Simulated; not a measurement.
# 1T-MgBr2 monolayer in a perpendicular field, part 2 of 4

Wanted: the out-of-plane response of the 1T-MgBr2 monolayer. A positive field points along +c.

Plane-wave DFT, PBEsol-D3(BJ), built-in PAW (set soft_1); PAW set soft_1 (the session's first sound run).

So far. Step 2 (Relaxing the slab): The lattice constant a goes from 3.880 to 3.774 Å.

## (3) Atoms held, field 0

A sawtooth potential applies the field, turning back in the middle of the vacuum. With the dipole correction the typed value is the field outside the slab. The induced dipole is small, so the SCF threshold is tight.

The cell differs from the one that the last finished run ended in (c 35.976 → 21.028 Å).

Input file input.yaml:

```yaml
crystal:
  lattice:
    - [3.7735081321, 0.0, 0.0]
    - [-1.8867540661, 3.2679539038, 0.0]
    - [0.0, 0.0, 21.0284470447]
  atoms:
    - { symbol: Br, position: [0.6666666667, 0.3333333333, 0.427991662] }
    - { symbol: Mg, position: [0.0, 0.0, 0.5] }
    - { symbol: Br, position: [0.3333333333, 0.6666666667, 0.572008338] }
kpoints:
  mp_grid: { grid: [12, 12, 1] }
  band_path:
    path: [[0, 0, 0], [0.5, 0, 0], [0.33333333, 0.33333333, 0], [0, 0, 0]]
    npoints: 16
hamiltonian:
  xc: pbesol
  dispersion: d3bj
  pseudopotentials: { kind: paw, paw: { folder: soft_1 }, xc_functional: pbe }
scf:
  occupations: { method: fermi_dirac, width: 0.02585 }
  convergence: { dr2_threshold: 1.0e-10 }
efield:
  axis: 3
  dipole_correction: true
  ramp_position: 0.97
  ramp_width: 0.06
  amplitude: 0
output:
  dos: { projected: true, e_range: [-6, 5] }
  bader: true
  write_potential: true
  write_density: true
  volumetric_format: npy
  elf: true
```

Started as:

```
dft run input.yaml --threads 4 --pin off --max-ram 6144MiB --backend cpu --events-out ev --progress --plain --runs-dir out
```

Numbers of over 12 decimals in the logs are rounded to 6 here.

What it wrote:

```text
[...]
Crystal: 3 atoms, lattice volume = 259.315 Å³
Basis set: ecut = 420 eV, 5099 PW (Γ)
Bands: 16, of which v1, the nominal top of the filled ones, is band 12 counted from 1 (11 counted from 0)
Symmetry: 6 space group operations
k-points: 19 of 144 (time reversal used)
[...]
SCF iter   1: F=—  HF=-7390.204570 eV  |F-HF|=—  |Δ(HF+E_count)|=         —  Δρ=1.25e-2  dr2=6.75e-1  ethr=2.92e-3  p=0.000 e·Å  D=1.15e-14 V/Å  ΔV_dip=-0.00 eV  dr2_dipole=2.35e-11  V_vac-E_F(+/−)=5.31/5.31 eV  ⟨swp⟩=1.0  Hψ=2644  notcnv=0
efield: sawtooth ramp at fractional position 0.9700 (set: `efield.ramp_position`, or a place that a band, a saddle search or an elastic batch's reference lends), width 0.0600; the density the first Hamiltonian is built on has a dipole p = 0.000 e·Å; the dipole correction subtracts the counter field D = 1.15e-14 V/Å, which shifts the + side's vacuum level by -0.00 eV against the − side's; the planar-averaged density in the ramp window peaks in size at 3.6e-6 e/Å³
[...]
SCF iter   2: F=—  HF=-7389.993985 eV  |F-HF|=—  |Δ(HF+E_count)|=   2.11e-1  Δρ=5.07e-3  dr2=5.96e-2  ethr=2.81e-3  p=0.000 e·Å  D=2.86e-6 V/Å  ΔV_dip=-0.00 eV  dr2_dipole=8.62e-11  V_vac-E_F(+/−)=4.99/4.99 eV  ⟨swp⟩=2.2  Hψ=496  notcnv=0
[...]
SCF iter  10: F=-7389.988560 eV  HF=-7389.988560 eV  |F-HF|=7.28e-12  |Δ(HF+E_count)|=  1.84e-10  Δρ=6.91e-8  dr2=1.21e-11  ethr=1.00e-12  p=-0.000 e·Å  D=-2.73e-7 V/Å  ΔV_dip=0.00 eV  dr2_dipole=2.17e-17  V_vac-E_F(+/−)=4.82/4.82 eV  ⟨swp⟩=4.5  Hψ=1055  notcnv=0
SCF 1 converged in 10 iterations: F = -7389.988560 eV  dr2 = 1.21e-11
[...]
NSCF: frozen V_eff on 49 k-points
efield: sawtooth ramp at fractional position 0.9700 (kept from the solve that this one continues, or follows in the run), width 0.0600; the density the first Hamiltonian is built on has a dipole p = -0.000 e·Å; the dipole correction subtracts the counter field D = -2.73e-7 V/Å, which shifts the + side's vacuum level by +0.00 eV against the − side's; the planar-averaged density in the ramp window peaks in size at 3.6e-6 e/Å³
[...]
SCF converged after 10 iterations
Free energy (F): -7389.988560 eV
[...]
Internal energy: -7389.988560 eV  (E = F + TS)
E sigma→0 (E₀):  -7389.988560 eV
Fermi energy:    -1.808625 eV
Dipole field:    D = -0.000000 V/Å  (p = -0.000000 e·Å, saw-weighted, corrected)
Work function:   Φ+ = 4.8220 eV   Φ− = 4.8220 eV
Levels:          The Fermi level and band energies are counted from a zero that moves with the ramp; work functions are not
[...]
--- Band table (eV; the first three rows and the last of 19) ---
  k-point 0: bands = [... 8 lower, -4.5878, -4.5878, -4.2607, -4.2607, 0.6054, 1.7134, 2.7889, 2.8423]
  k-point 1: bands = [... 8 lower, -4.7101, -4.6610, -4.5046, -4.2863, 0.8943, 2.0198, 2.8640, 2.9298]
  k-point 2: bands = [... 8 lower, -5.0625, -4.8383, -4.7417, -4.3684, 1.5048, 2.5434, 3.0419, 3.1937]
  k-point 18: bands = [... 8 lower, -6.7864, -6.1701, -5.0269, -5.0269, 2.1342, 3.7220, 3.7220, 5.3718]
--- Bader charges: 3 sites ---
  site symbol  charge [e]  shift [e]
     0     Br     -0.8322     0.0020
     1     Mg      1.6644     0.0040
     2     Br     -0.8322     0.0020
  estimated error of the sums over rays = 2.5e-4 e
```

It took 9.7 s on 4 threads of Intel Xeon Platinum 8488C (Sapphire Rapids), shared host; peak memory 0.53 GiB; 36 s of CPU time.

This step gave:

* dipole along the normal: -3.99e-7 e·Å
* gap along the path: 4.866 eV
* smallest direct gap along the path: 4.866 eV
* ionisation energy, upper face: 7.274 eV
* electron affinity, upper face: 2.408 eV
* gap, the smaller of path and mesh: 4.866 eV

Running mean over a fixed 2.8 Å (it still follows the layers) of the planar mean; the ramp of the sawtooth is left out. Table of electron's electrostatic potential energy less the Fermi level by z:

z (Å), electron's electrostatic potential energy less the Fermi level (eV) and a bar from the least value:
```
      3.0       4.82 ##############################
      3.5       4.82 ##############################
      4.0       4.82 ##############################
      4.5       4.82 ##############################
      5.0       4.82 ##############################
      5.5       4.82 ##############################
      6.0       4.79 ##############################
      6.5       4.68 ##############################
      7.0       4.09 ############################
      7.5       2.25 #######################
      8.0      -0.10 #################
      8.5      -1.80 ############
      9.0      -3.75 #######
      9.5      -5.90 #
     10.0      -6.42 
     10.5      -6.25 
     11.0      -6.40 
     11.5      -5.98 #
     12.0      -3.88 #######
     12.5      -1.89 ############
     13.0      -0.22 #################
     13.5       2.11 #######################
     14.0       4.02 ############################
     14.5       4.66 ##############################
     15.0       4.79 ##############################
     15.5       4.82 ##############################
     16.0       4.82 ##############################
     16.5       4.82 ##############################
     17.0       4.82 ##############################
     17.5       4.82 ##############################
     18.0       4.82 ##############################
```

The density of states has structure finer than the step of the table below, so its rows give means over 0.25 eV, whole bins alone (the curve runs from -6 to 4.34 eV). Peaks (eV: height): -5.610: 6.20, -5.370: 13.3, -5.090: 5.53, -3.850: 5.60, -3.330: 7.73, -2.940: 14.0, 3.900: 6.12.

Table of density of states by energy, zero at the Fermi level of the run, which the smearing sets inside the gap; means over each step:

```
energy (eV)  density of states (states/eV a cell)
      -5.75                                  2.52
      -5.50                                  4.56
      -5.25                                  3.25
      -5.00                                  2.31
      -4.75                                  1.31
      -4.50                                  1.27
      -4.25                                  2.22
      -4.00                                  3.74
      -3.75                                  3.74
      -3.50                                  3.15
      -3.25                                  5.47
      -3.00                                  9.66
      -2.75                                  3.30
      -2.50                                  1.11
      -2.25                                     0
      -2.00                                     0
      -1.75                                     0
      -1.50                                     0
      -1.25                                     0
      -1.00                                     0
      -0.75                                     0
      -0.50                                     0
      -0.25                                     0
       0.00                                     0
       0.25                                     0
       0.50                                     0
       0.75                                     0
       1.00                                     0
       1.25                                     0
       1.50                                     0
       1.75                                     0
       2.00                                     0
       2.25                                     0
       2.50                                0.0893
       2.75                                 0.212
       3.00                                 0.520
       3.25                                  1.26
       3.50                                  1.64
       3.75                                  2.70
       4.00                                  2.46
```

Projected DOS per atom over height of the atomic layer and energy from the Fermi level. Layers: Br Mg Br from below.

Ten even steps from '_' (0.00 states/eV) to '@' (3.52 states/eV), each cell a mean:
```
__..__
__--__
__..__
______
______
______
______
______
______
______
______
______
______
______
..__..
@@__@@
++__++
++__++
::__::
::__::
==__==
::..::
```
Columns: height of the atomic layer (Å) from 9 to 12.0; rows upwards: energy from the Fermi level (eV) from -5.96 to 4.3.

The electronic bands at the labelled points (eV, zero at the Fermi level of the run, which the smearing sets inside the gap):

```
  point  band 9  band 10  band 11  band 12  band 13  band 14  band 15  band 16
      Γ   -2.78    -2.78    -2.45    -2.45     2.41     3.52     4.60     4.65
halfway   -3.75    -3.24    -2.95    -2.68     3.71     4.25     5.01     5.48
      M   -3.80    -3.60    -3.17    -2.93     2.98     4.22     4.65     6.06
halfway   -4.28    -3.90    -3.27    -3.10     3.61     5.01     5.27     6.26
      K   -4.98    -4.36    -3.22    -3.22     3.94     5.53     5.53     7.18
halfway   -4.10    -3.27    -3.14    -2.86     4.11     4.89     4.92     5.85
      Γ   -2.78    -2.78    -2.45    -2.45     2.41     3.52     4.60     4.65
```

The electronic bands as a text plot (rows in eV, shown from -6.0 to 4.7 only):

```
    4.4 |+++   +++++++++++++++++++                       +++   ++
    4.0 |   +++                      ++++++++++++++++++     +
    3.5 |+++    ++++++++          +++                  +++   ++++
    3.1 |    +++        ++++++++++                        ++
    2.7 | +++                                               ++++
    2.2 |+                                                      +
    1.8 |
    1.3 |
    0.9 |
    0.4 |
    0.0 |
   -0.4 |
   -0.9 |
   -1.3 |
   -1.8 |
   -2.2 |
   -2.7 |****************                          **************
   -3.1 |********************************************************
   -3.6 |    ******* ***********            ********   ******
   -4.0 |       *   *******************     ****   *******
   -4.4 |        ***               *** ***** ****** ***
   -4.9 |           ****              **************
   -5.3 |*************  ************** *****     ****************
   -5.8 |             *****************     *****
         Γ                   M           K                      Γ
```

ELF in the ca plane at fractional y = 0.000, with atoms of Mg within 0.2 Å of it. It is the smooth field of the valence electrons, not physical close to the nuclei.

Ten even steps from '0' (0.00) to '9' (0.80), each cell a mean:
```
00000000000000000000000333201000000000000000
00000000000000000012331121023221000000000000
00000000000000001356775101367754200000000000
00000000000000013589997412689987420000000000
00000000000000024799998412799998521000000000
00000000000000014689998412699997520000000000
00000000000000002468887311588875310000000000
00000000000000000134553010145532100000000000
00000000000000000001110233111100000000000000
00000000000000000000001313200000000000000000
```
Columns run along c (16.0 Å, from fractional 0.08 to 0.84 of the cell), rows up along a (3.8 Å). Atoms in or near the plane, at fractional coordinates: Mg at (0.50, 0.00).

Electrostatic potential energy in the ca plane at fractional y = 0.000, with atoms of Mg within 0.2 Å of it. With pseudopotentials it is smooth inside the atoms' cores, unlike the true potential.

Ten even steps from '0' (-18 eV) to '9' (3 eV), each cell a mean:
```
99999999999999999999862000057999999999999999
99999999999999999999875100368999999999999999
99999999999999999998877655678899999999999999
99999999999999999987777777777789999999999999
99999999999999999987667888876679999999999999
99999999999999999987677888876789999999999999
99999999999999999998777766777889999999999999
99999999999999999999876423578899999999999999
99999999999999999999873000158999999999999999
99999999999999999999861000047899999999999999
```
Columns run along c (16.0 Å, from fractional 0.08 to 0.84 of the cell; values clipped at the 3rd and 97th percentile), rows up along a (3.8 Å). Atoms in or near the plane, at fractional coordinates: Mg at (0.50, 0.00).

Valence density in the ca plane at fractional y = 0.000, with atoms of Mg within 0.2 Å of it. It is the smooth field of the valence electrons, not physical close to the nuclei.

Values in units of 1e0 e/Å³, 6 rows by 16 columns, each cell a mean:
```
0.0 0.0 0.0 0.0 0.0 0.0 0.0 0.1 3.6 3.4 0.1 0.0 0.0 0.0 0.0 0.0
0.0 0.0 0.0 0.0 0.0 0.0 0.1 0.2 0.1 0.1 0.2 0.1 0.0 0.0 0.0 0.0
0.0 0.0 0.0 0.0 0.0 0.0 0.1 0.3 0.2 0.2 0.3 0.1 0.0 0.0 0.0 0.0
0.0 0.0 0.0 0.0 0.0 0.0 0.1 0.3 0.2 0.2 0.3 0.1 0.0 0.0 0.0 0.0
0.0 0.0 0.0 0.0 0.0 0.0 0.0 0.1 0.3 0.2 0.1 0.0 0.0 0.0 0.0 0.0
0.0 0.0 0.0 0.0 0.0 0.0 0.0 0.1 6.7 6.2 0.1 0.0 0.0 0.0 0.0 0.0
```
Columns run along c (16.0 Å, from fractional 0.08 to 0.84 of the cell), rows up along a (3.8 Å). Atoms in or near the plane, at fractional coordinates: Mg at (0.50, 0.00).

The gap is 4.87 eV, with the valence edge 7.27 eV and the conduction edge 2.41 eV under the upper vacuum level.

## (4) Single point, field 0.1 V/Å

input.yaml: that of step 3 with these lines changed.

```diff
@@ -24,8 +24,6 @@
   dipole_correction: true
-  ramp_position: 0.97
-  ramp_width: 0.06
-  amplitude: 0
+  ramp_position: 0.9477
+  ramp_width: 0.1046
+  amplitude: 0.1
 output:
-  dos: { projected: true, e_range: [-6, 5] }
-  bader: true
   write_potential: true
@@ -33,2 +31 @@
   volumetric_format: npy
-  elf: true
```

What it wrote:

```text
[...]
Crystal: 3 atoms, lattice volume = 259.315 Å³
Basis set: ecut = 420 eV, 5099 PW (Γ)
Bands: 16, of which v1, the nominal top of the filled ones, is band 12 counted from 1 (11 counted from 0)
Symmetry: 6 space group operations
k-points: 19 of 144 (time reversal used)
[...]
--- Band table (eV; the first three rows and the last of 19) ---
  k-point 0: bands = [... 8 lower, -4.5911, -4.5911, -4.2583, -4.2583, 0.6016, 1.7131, 2.5086, 3.0551]
  k-point 1: bands = [... 8 lower, -4.7119, -4.6638, -4.5023, -4.2842, 0.8899, 2.0179, 2.6025, 3.1263]
  k-point 2: bands = [... 8 lower, -5.0611, -4.8407, -4.7418, -4.3668, 1.4988, 2.5240, 2.8846, 3.3069]
  k-point 18: bands = [... 8 lower, -6.7721, -6.1697, -5.0445, -5.0093, 2.1335, 3.7103, 3.7309, 5.3602]
[key lines of the parts left out:]
SCF converged after 10 iterations
Free energy (F): -7389.990067 eV
Fermi energy:    -1.809382 eV
Dipole field:    D = 0.021041 V/Å  (p = 0.030153 e·Å, saw-weighted, corrected)
```

Elapsed: 3.5 s, on 4 threads; peak memory 0.46 GiB; 12 s of CPU time.

The dipole is 0.0302 e·Å, and the gap 4.860 eV.

## (5) Single point, field -0.1 V/Å

input.yaml: that of step 4 with these lines changed.

```diff
@@ -26,3 +26,3 @@
   ramp_width: 0.1046
-  amplitude: 0.1
+  amplitude: -0.1
 output:
```

What it wrote:

```text
[...]
Crystal: 3 atoms, lattice volume = 259.315 Å³
Basis set: ecut = 420 eV, 5099 PW (Γ)
Bands: 16, of which v1, the nominal top of the filled ones, is band 12 counted from 1 (11 counted from 0)
Symmetry: 6 space group operations
k-points: 19 of 144 (time reversal used)
[...]
--- Band table (eV; the first three rows and the last of 19) ---
  k-point 0: bands = [... 8 lower, -4.5910, -4.5910, -4.2583, -4.2583, 0.6016, 1.7131, 2.5086, 3.0551]
  k-point 1: bands = [... 8 lower, -4.7119, -4.6638, -4.5023, -4.2842, 0.8899, 2.0179, 2.6025, 3.1262]
  k-point 2: bands = [... 8 lower, -5.0611, -4.8407, -4.7418, -4.3668, 1.4988, 2.5240, 2.8846, 3.3069]
  k-point 18: bands = [... 8 lower, -6.7721, -6.1697, -5.0445, -5.0093, 2.1335, 3.7103, 3.7309, 5.3602]
[key lines of the parts left out:]
SCF converged after 10 iterations
Free energy (F): -7389.990067 eV
Fermi energy:    -1.809381 eV
Dipole field:    D = -0.021041 V/Å  (p = -0.030153 e·Å, saw-weighted, corrected)
```

It took 3.4 s on 4 threads; peak memory 0.49 GiB.

The dipole is -0.0302 e·Å, and the gap 4.860 eV.

## (6) Single point, field 0.2 V/Å

input.yaml: that of step 5 with these lines changed.

```diff
@@ -26,3 +26,3 @@
   ramp_width: 0.1046
-  amplitude: -0.1
+  amplitude: 0.2
 output:
```

What it wrote:

```text
[...]
Crystal: 3 atoms, lattice volume = 259.315 Å³
Basis set: ecut = 420 eV, 5099 PW (Γ)
Bands: 16, of which v1, the nominal top of the filled ones, is band 12 counted from 1 (11 counted from 0)
Symmetry: 6 space group operations
k-points: 19 of 144 (time reversal used)
[...]
--- Band table (eV; the first three rows and the last of 19) ---
  k-point 0: bands = [... 8 lower, -4.6004, -4.6004, -4.2512, -4.2512, 0.5899, 1.7104, 2.1565, 3.0232]
  k-point 1: bands = [... 8 lower, -4.7170, -4.6722, -4.4954, -4.2781, 0.8760, 2.0042, 2.2706, 3.0959]
  k-point 2: bands = [... 8 lower, -5.0568, -4.8476, -4.7419, -4.3622, 1.4791, 2.4109, 2.6927, 3.2862]
  k-point 18: bands = [... 8 lower, -6.7596, -6.1684, -5.0619, -4.9917, 2.1314, 3.6957, 3.7368, 5.3262]
[key lines of the parts left out:]
SCF converged after 10 iterations
Free energy (F): -7389.994591 eV
Fermi energy:    -1.811962 eV
Dipole field:    D = 0.042085 V/Å  (p = 0.060310 e·Å, saw-weighted, corrected)
```

Run time: 4.2 s. Hardware: 4 threads; peak memory 0.49 GiB.

The dipole is 0.0603 e·Å, and the gap 4.841 eV.

## (7) Atoms held, field -0.2 V/Å

input.yaml: that of step 6 with these lines changed.

```diff
@@ -26,3 +26,3 @@
   ramp_width: 0.1046
-  amplitude: 0.2
+  amplitude: -0.2
 output:
```

What it wrote:

```text
[...]
Crystal: 3 atoms, lattice volume = 259.315 Å³
Basis set: ecut = 420 eV, 5099 PW (Γ)
Bands: 16, of which v1, the nominal top of the filled ones, is band 12 counted from 1 (11 counted from 0)
Symmetry: 6 space group operations
k-points: 19 of 144 (time reversal used)
[...]
--- Band table (eV; the first three rows and the last of 19) ---
  k-point 0: bands = [... 8 lower, -4.6004, -4.6004, -4.2512, -4.2512, 0.5899, 1.7104, 2.1565, 3.0232]
  k-point 1: bands = [... 8 lower, -4.7171, -4.6722, -4.4954, -4.2781, 0.8759, 2.0042, 2.2706, 3.0959]
  k-point 2: bands = [... 8 lower, -5.0568, -4.8476, -4.7419, -4.3622, 1.4791, 2.4109, 2.6927, 3.2862]
  k-point 18: bands = [... 8 lower, -6.7596, -6.1684, -5.0619, -4.9917, 2.1314, 3.6957, 3.7368, 5.3262]
[key lines of the parts left out:]
SCF converged after 11 iterations
Free energy (F): -7389.994591 eV
Fermi energy:    -1.811962 eV
Dipole field:    D = -0.042087 V/Å  (p = -0.060313 e·Å, saw-weighted, corrected)
```

It took 4.1 s on 4 threads; peak memory 0.49 GiB; 14 s of CPU time.

The dipole is -0.0603 e·Å, and the gap 4.841 eV.

## (8) Single point, field 0.35 V/Å

input.yaml: that of step 7 with these lines changed.

```diff
@@ -24,6 +24,8 @@
   dipole_correction: true
-  ramp_position: 0.9477
-  ramp_width: 0.1046
-  amplitude: -0.2
+  ramp_position: 0.9198
+  ramp_width: 0.1603
+  amplitude: 0.35
 output:
+  dos: { projected: true, e_range: [-6, 5] }
+  bader: true
   write_potential: true
@@ -31 +33,2 @@
   volumetric_format: npy
+  elf: true
```

What it wrote:

```text
[...]
Crystal: 3 atoms, lattice volume = 259.315 Å³
Basis set: ecut = 420 eV, 5099 PW (Γ)
Bands: 16, of which v1, the nominal top of the filled ones, is band 12 counted from 1 (11 counted from 0)
Symmetry: 6 space group operations
k-points: 19 of 144 (time reversal used)
[...]
k-point 2: bands = [... 8 lower, -5.0452, -4.8658, -4.7420, -4.3497, 1.4062, 2.0017, 2.5967, 3.0253]
  k-point 18: bands = [... 8 lower, -6.7436, -6.1648, -5.0875, -4.9652, 2.1257, 3.6682, 3.7402, 5.2356]
--- Bader charges: 3 sites ---
  site symbol  charge [e]  shift [e]
     0     Br     -0.8410     0.0020
     1     Mg      1.6643     0.0040
     2     Br     -0.8233     0.0021
  estimated error of the sums over rays = 2.5e-4 e
[key lines of the parts left out:]
SCF converged after 11 iterations
Free energy (F): -7390.007032 eV
Fermi energy:    -1.821555 eV
Dipole field:    D = 0.073675 V/Å  (p = 0.105581 e·Å, saw-weighted, corrected)
```

Elapsed: 8.5 s, on 4 threads; peak memory 0.49 GiB.

The dipole is 0.106 e·Å, and the gap 4.787 eV.

(Part 2 of 4 ends here.)

[Logs are printed without paths, hosts, clocks, repeated set-up lines and the standing remarks that a program may print on its own settings, such as how far it seeks lower states.]

[Hosts, paths, dates, database ids (printed as entryN), source tags and the programs' standing remarks are cut or masked in the printed files.]

[Maps of the electrostatic potential energy from the program leave out the sawtooth potential of an applied field or a dipole correction, so their vacuum need not be flat; planar profiles and work functions include it.]
